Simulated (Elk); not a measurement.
# Polar Kerr effect of AlNi3

How strongly does AlNi3 turn reflected light?

Method: PBE; all-electron APW+lo, Dirac cores, scalar-relativistic bands with second-variational spin-orbit coupling, in Elk 11.2.3 (patched build).

## Step 1: The structure

The structure is cubic, space group Pm-3m (No. 221). Conventional cell: a = 3.523 Å, b = 3.523 Å, c = 3.523 Å, α = 90.00°, β = 90.00°, γ = 90.00°. Nearest to Al lie 12 Ni at 2.49 Å. Nearest to Ni lie 4 Al at 2.49 Å and 8 Ni at 2.49 Å. Farther neighbours are not listed.

The cell comes from a database of computed structures and need not be the stable phase.

## Step 2: Ground state with spin–orbit coupling

In a ferromagnet the Kerr effect comes from exchange splitting and spin–orbit coupling together. The parallel order is imposed here; no other order was tried.

In this input [111] lies along z, the axis of the moments and of the light.

The last three numbers of an atom's line are a seed field in its sphere. It points against the wanted moment and shrinks by the factor reducebf each loop.

Contents of elk.in:

```
tasks
  0
  15

xctype
  20

rgkmax
  7.5

nempty
  14

swidth
  0.003

reducebf
  0.5

epsengy
  1e-05

maxscl
  100

lmaxi
  3

spinpol
  .true.

spinorb
  .true.

cmagz
  .true.

sppath
  './'

avec
  5.25069032362 -1.40691823191 3.84377209170
  -1.40691823191 5.25069032362 3.84377209170
  -3.84377209170 -3.84377209170 3.84377209170

atoms
  2
  'Al.in'
  1
  0.0000000000 0.0000000000 0.0000000000   0.000000 0.000000 0.000000
  'Ni.in'
  3
  0.0000000000 0.5000000000 0.5000000000   0.000000 0.000000 -0.075000
  0.5000000000 0.0000000000 0.5000000000   0.000000 0.000000 -0.075000
  0.5000000000 0.5000000000 0.0000000000   0.000000 0.000000 -0.075000

ngridk
  8 8 8
```

Run with:

```bash
> OMP_NUM_THREADS=4 elk
```

Numbers of over 12 decimals in the logs are rounded to 6 here.

What it wrote:

```text
Warning(gndstate): core states of species 1 leak from the muffin-tin :   0.4846127976E-03
Warning(gndstate): core states of species 2 leak from the muffin-tin :   0.4140228337E-03
Warning(chksvso): spin-orbit splittings by the second variation are low [figures from our tests cut]: local-orbitals by j (lorbdm 7 and 8, zora) mend levels alone

--- INFO.OUT ---
┌─────────────────────────┐
│ Elk code version 11.2.3 │
└─────────────────────────┘

All units are atomic (Hartree, Bohr, etc.)

┌─────────────────────────────────────────────────┐
│ Ground-state run starting from atomic densities │
└─────────────────────────────────────────────────┘

Lattice vectors :
   5.250690324      -1.406918232       3.843772092
  -1.406918232       5.250690324       3.843772092
  -3.843772092      -3.843772092       3.843772092

Species : 1 (Al)
 parameters loaded from : Al.in
 name : aluminium
 nuclear charge    :   -13.00000000
 electronic charge :    13.00000000
 atomic mass :    49184.33496
 muffin-tin radius :    2.200000000
 number of radial points in muffin-tin :    793
 inner part over the whole radius :   0.9821194981E-02
 number on inner part of muffin-tin    :    552
 approximate nuclear radius :   0.5839653600E-04
 number of mesh points to nuclear radius :    244
 atomic positions (lattice), magnetic fields (Cartesian) :
  1 :   0.00000000  0.00000000  0.00000000    0.00000000  0.00000000  0.00000000

Species : 2 (Ni)
 parameters loaded from : Ni.in
 name : nickel
 nuclear charge    :   -28.00000000
 electronic charge :    28.00000000
 atomic mass :    106991.5231
 muffin-tin radius :    2.328820078
 number of radial points in muffin-tin :    993
 inner part over the whole radius :   0.9875947638E-02
 number on inner part of muffin-tin    :    700
 approximate nuclear radius :   0.7325707712E-04
 number of mesh points to nuclear radius :    335
 atomic positions (lattice), magnetic fields (Cartesian) :
  1 :   0.00000000  0.50000000  0.50000000    0.00000000  0.00000000 -0.07500000
  2 :   0.50000000  0.00000000  0.50000000    0.00000000  0.00000000 -0.07500000
  3 :   0.50000000  0.50000000  0.00000000    0.00000000  0.00000000 -0.07500000

Total number of atoms per unit cell :    4
Total muffin-tin volume :    203.3171288
 ratio of muffin-tin to unit cell volume :   0.6889999626

Spin treatment :
 spin-polarised
 spin-orbit coupling
 global magnetic field (Cartesian) :    0.000000000       0.000000000       0.000000000
 collinear magnetisation in z-direction

Number of Bravais lattice symmetries :   48
Number of crystal symmetries         :    6
Crystal has inversion symmetry
Real symmetric eigensolver will be used

k-point grid :      8     8     8
k-point offset :    0.000000000       0.000000000       0.000000000
k-point set is reduced with full crystal symmetry group
Total number of k-points :       90

Muffin-tin radius times maximum |G+k| :    7.500000000
 using average radius
Maximum |G+k| for APW functions       :    3.265675705
Maximum (1/2)|G+k|²                   :    5.332318905
Maximum |G| for potential and density :    12.00000000
Constant for pseudocharge density :    7
 order of it for each species :   14  14
 order of it for pair densities of each species (exact exchange by exxq0 0: 14) :   10  12
Radial integration step length :    1

G-vector grid sizes :     27    27    27
Number of G-vectors :     8601

Maximum angular momentum used for
 APW functions            :    8
 outer part of muffin-tin :    6
 inner part of muffin-tin :    3

Number of empty states         :     56
Total number of valence states :    170
Total number of core states    :     40

Third-order local-orbitals added for an l without core states : T
Total number of local-orbitals :     76

Exchange-correlation functional :     20     0     0
 Perdew-Burke-Ernzerhof, Phys. Rev. Lett. 77, 3865 (1996)
 gradient requirement :    1
 generalised gradient approximation (GGA)

Smearing type :    3
 Fermi-Dirac
Smearing width :   0.3000000000E-02
Effective electronic temperature (K) :    947.3250744

Mixing type :    3
 Broyden mixing, J. Phys. A: Math. Gen. 17, L317 (1984)

Kohn-Sham potential initialised from atomic data

┌──────────────────────────────┐
│ Self-consistent loop started │
└──────────────────────────────┘

┌─────────────────┐
│ Loop number : 1 │
└─────────────────┘

Energies :
 Fermi                       :     0.219783
 sum of occupied eigenvalues :     -2757.3881291360
 electron kinetic            :      4877.6419124070
 core electron kinetic       :      4340.5568507932
 Coulomb                     :     -9473.9474905013
 Coulomb potential           :     -7353.5225173456
 nuclear-nuclear             :     -838.53197100730
 electron-nuclear            :     -9948.4342531050
 Hartree                     :      1313.0187336110
 Madelung                    :     -5797.1862318285
 xc potential                :     -281.30811049554
 xc effective B-field        :    -0.80617340482381E-01
 external B-field            :      0.000000
 exchange                    :     -204.97405616048
 correlation                 :     -4.550930
 electron entropic           :    -0.34827151012967E-02
 total energy                :     -4805.8340470423
 (external B-field energy excluded from total)

Density of states at Fermi energy :    119.5013706
 (states/Hartree/unit cell)

Estimated indirect band gap :   0.3339999439E-03
 from k-point 22 to k-point 6
Estimated direct band gap   :   0.1991728643E-02
 at k-point 6

Charges :
 core                        :    40.00000000
 valence                     :    57.00000000
 interstitial                :    3.620566406
 muffin-tins (core leakage)
  species : 1 (Al)
   atom 1                    :    11.38114808     (  0.5162706881E-03)
  species : 2 (Ni)
   atom 1                    :    27.33276184     (  0.4140088101E-03)
   atom 2                    :    27.33276184     (  0.4140088101E-03)
   atom 3                    :    27.33276184     (  0.4140088101E-03)
 total in muffin-tins        :    93.37943359
 total calculated charge     :    96.99741057
 total charge                :    97.00000000
 error                       :   0.2589433658E-02

Moments :
 interstitial                :  -0.1971360675
 muffin-tins
  species : 1 (Al)
   atom 1                    :  -0.7154266186E-01
  species : 2 (Ni)
   atom 1                    :   0.9959858283
   atom 2                    :   0.9959858283
   atom 3                    :   0.9959858283
 total in muffin-tins        :    2.916414823
 total moment                :    2.719278756

[... earlier loops left out ...]

┌──────────────────┐
│ Loop number : 19 │
└──────────────────┘

Energies :
 Fermi                       :     0.312880
 sum of occupied eigenvalues :     -2746.0465864541
 electron kinetic            :      4878.7995883674
 core electron kinetic       :      4340.6339386828
 Coulomb                     :     -9474.5964081849
 Coulomb potential           :     -7352.7240223515
 nuclear-nuclear             :     -838.53197100730
 electron-nuclear            :     -9950.6343748171
 Hartree                     :      1314.5699376395
 Madelung                    :     -5798.2343970092
 xc potential                :     -272.11943287897
 xc effective B-field        :    -0.27189960410079E-02
 external B-field            :      0.000000
 exchange                    :     -205.03099060328
 correlation                 :     -4.552753
 electron entropic           :    -0.32299475925668E-02
 total energy                :     -4805.3837930903
 (external B-field energy excluded from total)

Density of states at Fermi energy :    109.9320883
 (states/Hartree/unit cell)

Estimated indirect band gap :   0.1500101099E-03
 from k-point 81 to k-point 67
Estimated direct band gap   :   0.1013672318E-02
 at k-point 1

Charges :
 core                        :    40.00000000
 valence                     :    57.00000000
 interstitial                :    3.549348303
 muffin-tins (core leakage)
  species : 1 (Al)
   atom 1                    :    11.41380260     (  0.4846127976E-03)
  species : 2 (Ni)
   atom 1                    :    27.34561636     (  0.4140228337E-03)
   atom 2                    :    27.34561636     (  0.4140228337E-03)
   atom 3                    :    27.34561636     (  0.4140228337E-03)
 total in muffin-tins        :    93.45065170
 total calculated charge     :    96.99745575
 total charge                :    97.00000000
 error                       :   0.2544253149E-02

Moments :
 interstitial                :  -0.2863197713E-01
 muffin-tins
  species : 1 (Al)
   atom 1                    :  -0.1093464802E-01
  species : 2 (Ni)
   atom 1                    :   0.1714964666
   atom 2                    :   0.1714964666
   atom 3                    :   0.1714964666
 total in muffin-tins        :   0.5035547519
 total moment                :   0.4749227748

┌──────────────────────────────┐
│ Self-consistent loop stopped │
└──────────────────────────────┘

Warning : core states of species 1 leak from the muffin-tin :   0.4846127976E-03

Warning : core states of species 2 leak from the muffin-tin :   0.4140228337E-03

Wrote STATE.OUT
```

Wall time 11 min (4 threads of Arm Neoverse V1, shared host); peak memory 0.41 GiB.

Spin moment in the muffin-tin sphere by atom:

```csv
atom,spin moment in the muffin-tin sphere (μB)
Al1,-0.011
Ni2,0.171
Ni3,0.171
Ni4,0.171
```

This step gave:

```yaml
density_of_states_at_the_fermi_level: 4.040 states/eV/cell
moment_between_the_spheres: -0.02863 μB
magnetization: 0.4749 μB
final_state: ferromagnetic
```

After 19 cycles the largest moment stands at 0.171 μB.

Orbital moment <L> in the sphere by atom:

```
atom   x (μB)   y (μB)   z (μB)    size
 Al1   0.0000   0.0000  -0.0001  0.0001
 Ni2   0.0003  -0.0001   0.0103  0.0103
 Ni3  -0.0001   0.0003   0.0103  0.0103
 Ni4  -0.0002  -0.0002   0.0103  0.0103
```

## Step 3: States and momentum matrix elements on a finer mesh

Optical spectra need more k points than the density, so the states are solved once on a finer mesh in the saved potential.

Contents of elk.in:

```
tasks
  1
  120

xctype
  20

rgkmax
  7.5

nempty
  14

swidth
  0.003

reducebf
  0.5

epsengy
  1e-05

maxscl
  1

lmaxi
  3

spinpol
  .true.

spinorb
  .true.

cmagz
  .true.

sppath
  './'

avec
  5.25069032362 -1.40691823191 3.84377209170
  -1.40691823191 5.25069032362 3.84377209170
  -3.84377209170 -3.84377209170 3.84377209170

atoms
  2
  'Al.in'
  1
  0.0000000000 0.0000000000 0.0000000000   0.000000 0.000000 0.000000
  'Ni.in'
  3
  0.0000000000 0.5000000000 0.5000000000   0.000000 0.000000 -0.000075
  0.5000000000 0.0000000000 0.5000000000   0.000000 0.000000 -0.000075
  0.5000000000 0.5000000000 0.0000000000   0.000000 0.000000 -0.000075

ngridk
  11 11 11
```

Run with:

```bash
> OMP_NUM_THREADS=4 elk
```

What it wrote:

```text
Warning(gndstate): core states of species 1 leak from the muffin-tin :   0.4846128124E-03
Warning(gndstate): core states of species 2 leak from the muffin-tin :   0.4140227925E-03
Warning(chksvso): spin-orbit splittings by the second variation are low [figures from our tests cut]: local-orbitals by j (lorbdm 7 and 8, zora) mend levels alone

--- INFO.OUT ---
┌─────────────────────────┐
│ Elk code version 11.2.3 │
└─────────────────────────┘

All units are atomic (Hartree, Bohr, etc.)

┌──────────────────────────────────────────┐
│ Ground-state run resuming from STATE.OUT │
└──────────────────────────────────────────┘

Lattice vectors :
   5.250690324      -1.406918232       3.843772092
  -1.406918232       5.250690324       3.843772092
  -3.843772092      -3.843772092       3.843772092

Species : 1 (Al)
 muffin-tin radius :    2.200000000
 atomic positions (lattice), magnetic fields (Cartesian) :
  1 :   0.00000000  0.00000000  0.00000000    0.00000000  0.00000000  0.00000000

Species : 2 (Ni)
 muffin-tin radius :    2.328820078
 atomic positions (lattice), magnetic fields (Cartesian) :
  1 :   0.00000000  0.50000000  0.50000000    0.00000000  0.00000000  0.00000000
  2 :   0.50000000  0.00000000  0.50000000    0.00000000  0.00000000  0.00000000
  3 :   0.50000000  0.50000000  0.00000000    0.00000000  0.00000000  0.00000000

Total number of atoms per unit cell :    4
Total muffin-tin volume :    203.3171288
 ratio of muffin-tin to unit cell volume :   0.6889999626

Spin treatment :
 spin-polarised
 spin-orbit coupling
 global magnetic field (Cartesian) :    0.000000000       0.000000000       0.000000000
 collinear magnetisation in z-direction

Number of Bravais lattice symmetries :   48
[...]
electron-nuclear            :     -9950.6412910018
 Hartree                     :      1314.5746588278
 Madelung                    :     -5798.2366635843
 xc potential                :     -272.12219891396
 xc effective B-field        :    -0.27142926034068E-02
 external B-field            :      0.000000
 exchange                    :     -205.03123948747
 correlation                 :     -4.552760
 electron entropic           :    -0.32002044527172E-02
 total energy                :     -4805.3835935439
 (external B-field energy excluded from total)

Density of states at Fermi energy :    109.6729676
 (states/Hartree/unit cell)

Estimated indirect band gap :   0.1321410638E-03
 from k-point 142 to k-point 29
Estimated direct band gap   :   0.1013696925E-02
 at k-point 1

Charges :
 core                        :    40.00000000
 valence                     :    57.00000000
 interstitial                :    3.549490094
 muffin-tins (core leakage)
  species : 1 (Al)
   atom 1                    :    11.41369336     (  0.4846128124E-03)
  species : 2 (Ni)
   atom 1                    :    27.34560551     (  0.4140227925E-03)
   atom 2                    :    27.34560551     (  0.4140227925E-03)
   atom 3                    :    27.34560551     (  0.4140227925E-03)
 total in muffin-tins        :    93.45050991
 total calculated charge     :    96.99745541
 total charge                :    97.00000000
 error                       :   0.2544593101E-02

Moments :
 interstitial                :  -0.2859833048E-01
 muffin-tins
  species : 1 (Al)
   atom 1                    :  -0.1084620008E-01
  species : 2 (Ni)
   atom 1                    :   0.1713309669
   atom 2                    :   0.1713309669
   atom 3                    :   0.1713309669
 total in muffin-tins        :   0.5031467007
 total moment                :   0.4745483702

┌──────────────────────────────┐
│ Self-consistent loop stopped │
└──────────────────────────────┘

Warning : core states of species 1 leak from the muffin-tin :   0.4846128124E-03

Warning : core states of species 2 leak from the muffin-tin :   0.4140227925E-03
```

It took 3.4 min on 4 threads; peak memory 0.8 GiB.

This step gave:

- magnetization: 0.4745 μB
- largest moment: 0.1713 μB

## Step 4: Optics with a broadening of 0.49 eV

The broadening stands for the lifetime of the excited states; it lowers and widens the peaks.

elk.in, as its differences from that of step 3:

```diff
@@ -1,4 +1,4 @@
 tasks
-  1
-  120
+  121
+  122
 
@@ -14,3 +14,3 @@
 swidth
-  0.003
+  0.018
 
@@ -23,3 +23,3 @@
 maxscl
-  1
+  100
 
@@ -35,2 +35,5 @@
 cmagz
+  .true.
+
+intraband
   .true.
@@ -58 +61,10 @@
   11 11 11
+
+wplot
+  240 100 0
+  0.00000 0.30000
+
+optcomp
+  1 1
+  1 2
+  3 3
```

Run with:

```bash
> OMP_NUM_THREADS=4 elk
```

What it wrote:

```text
┌─────────────────────────────────┐
│ Elk code version 11.2.3 started │
└─────────────────────────────────┘

Info(readinput): the functional depends on the density's gradient
 muffin-tin radial points multiplied by    2.00000
 (not where nrmtscf is given)

┌────────────────────┐
│ Current task : 121 │
└────────────────────┘

Info(checkmt): changed muffin-tin radius of species 2 (Ni) from   2.4000 to   2.3288

Info(dielectric):
 dielectric tensor written to EPSILON_ij.OUT
 optical conductivity written to SIGMA_ij.OUT
 plasma frequency written to PLASMA_ij.OUT
 for components
  i = 1, j = 1
  i = 1, j = 2
  i = 3, j = 3

┌────────────────────┐
│ Current task : 122 │
└────────────────────┘

Warning(chksvso): spin-orbit splittings by the second variation are low [figures from our tests cut]: local-orbitals by j (lorbdm 7 and 8, zora) mend levels alone

Info(dielectric):
 dielectric tensor written to EPSILON_ij.OUT
 optical conductivity written to SIGMA_ij.OUT
 plasma frequency written to PLASMA_ij.OUT
 for components
  i = 1, j = 1
  i = 1, j = 2

Info(moke):
 complex Kerr angle in degrees written to KERR.OUT

┌──────────────────┐
│ Elk code stopped │
└──────────────────┘
```

It took 95 s on 4 threads; peak memory 0.05 GiB.

[end of part 1 of 2]

[Logs and program files are shortened in this print: banners, set-up blocks, solver, clock and traceback lines can be left out without a mark of their own.]

[Logs are printed without paths, hosts, clocks, repeated set-up lines and the standing remarks that a program may print on its own settings, such as how far it seeks lower states.]

[Hosts, paths, dates, database ids (printed as entryN), source tags and the programs' standing remarks are cut or masked in the printed files.]

[Where a cell is said to come from a database of computed structures, the database is the Materials Project.]
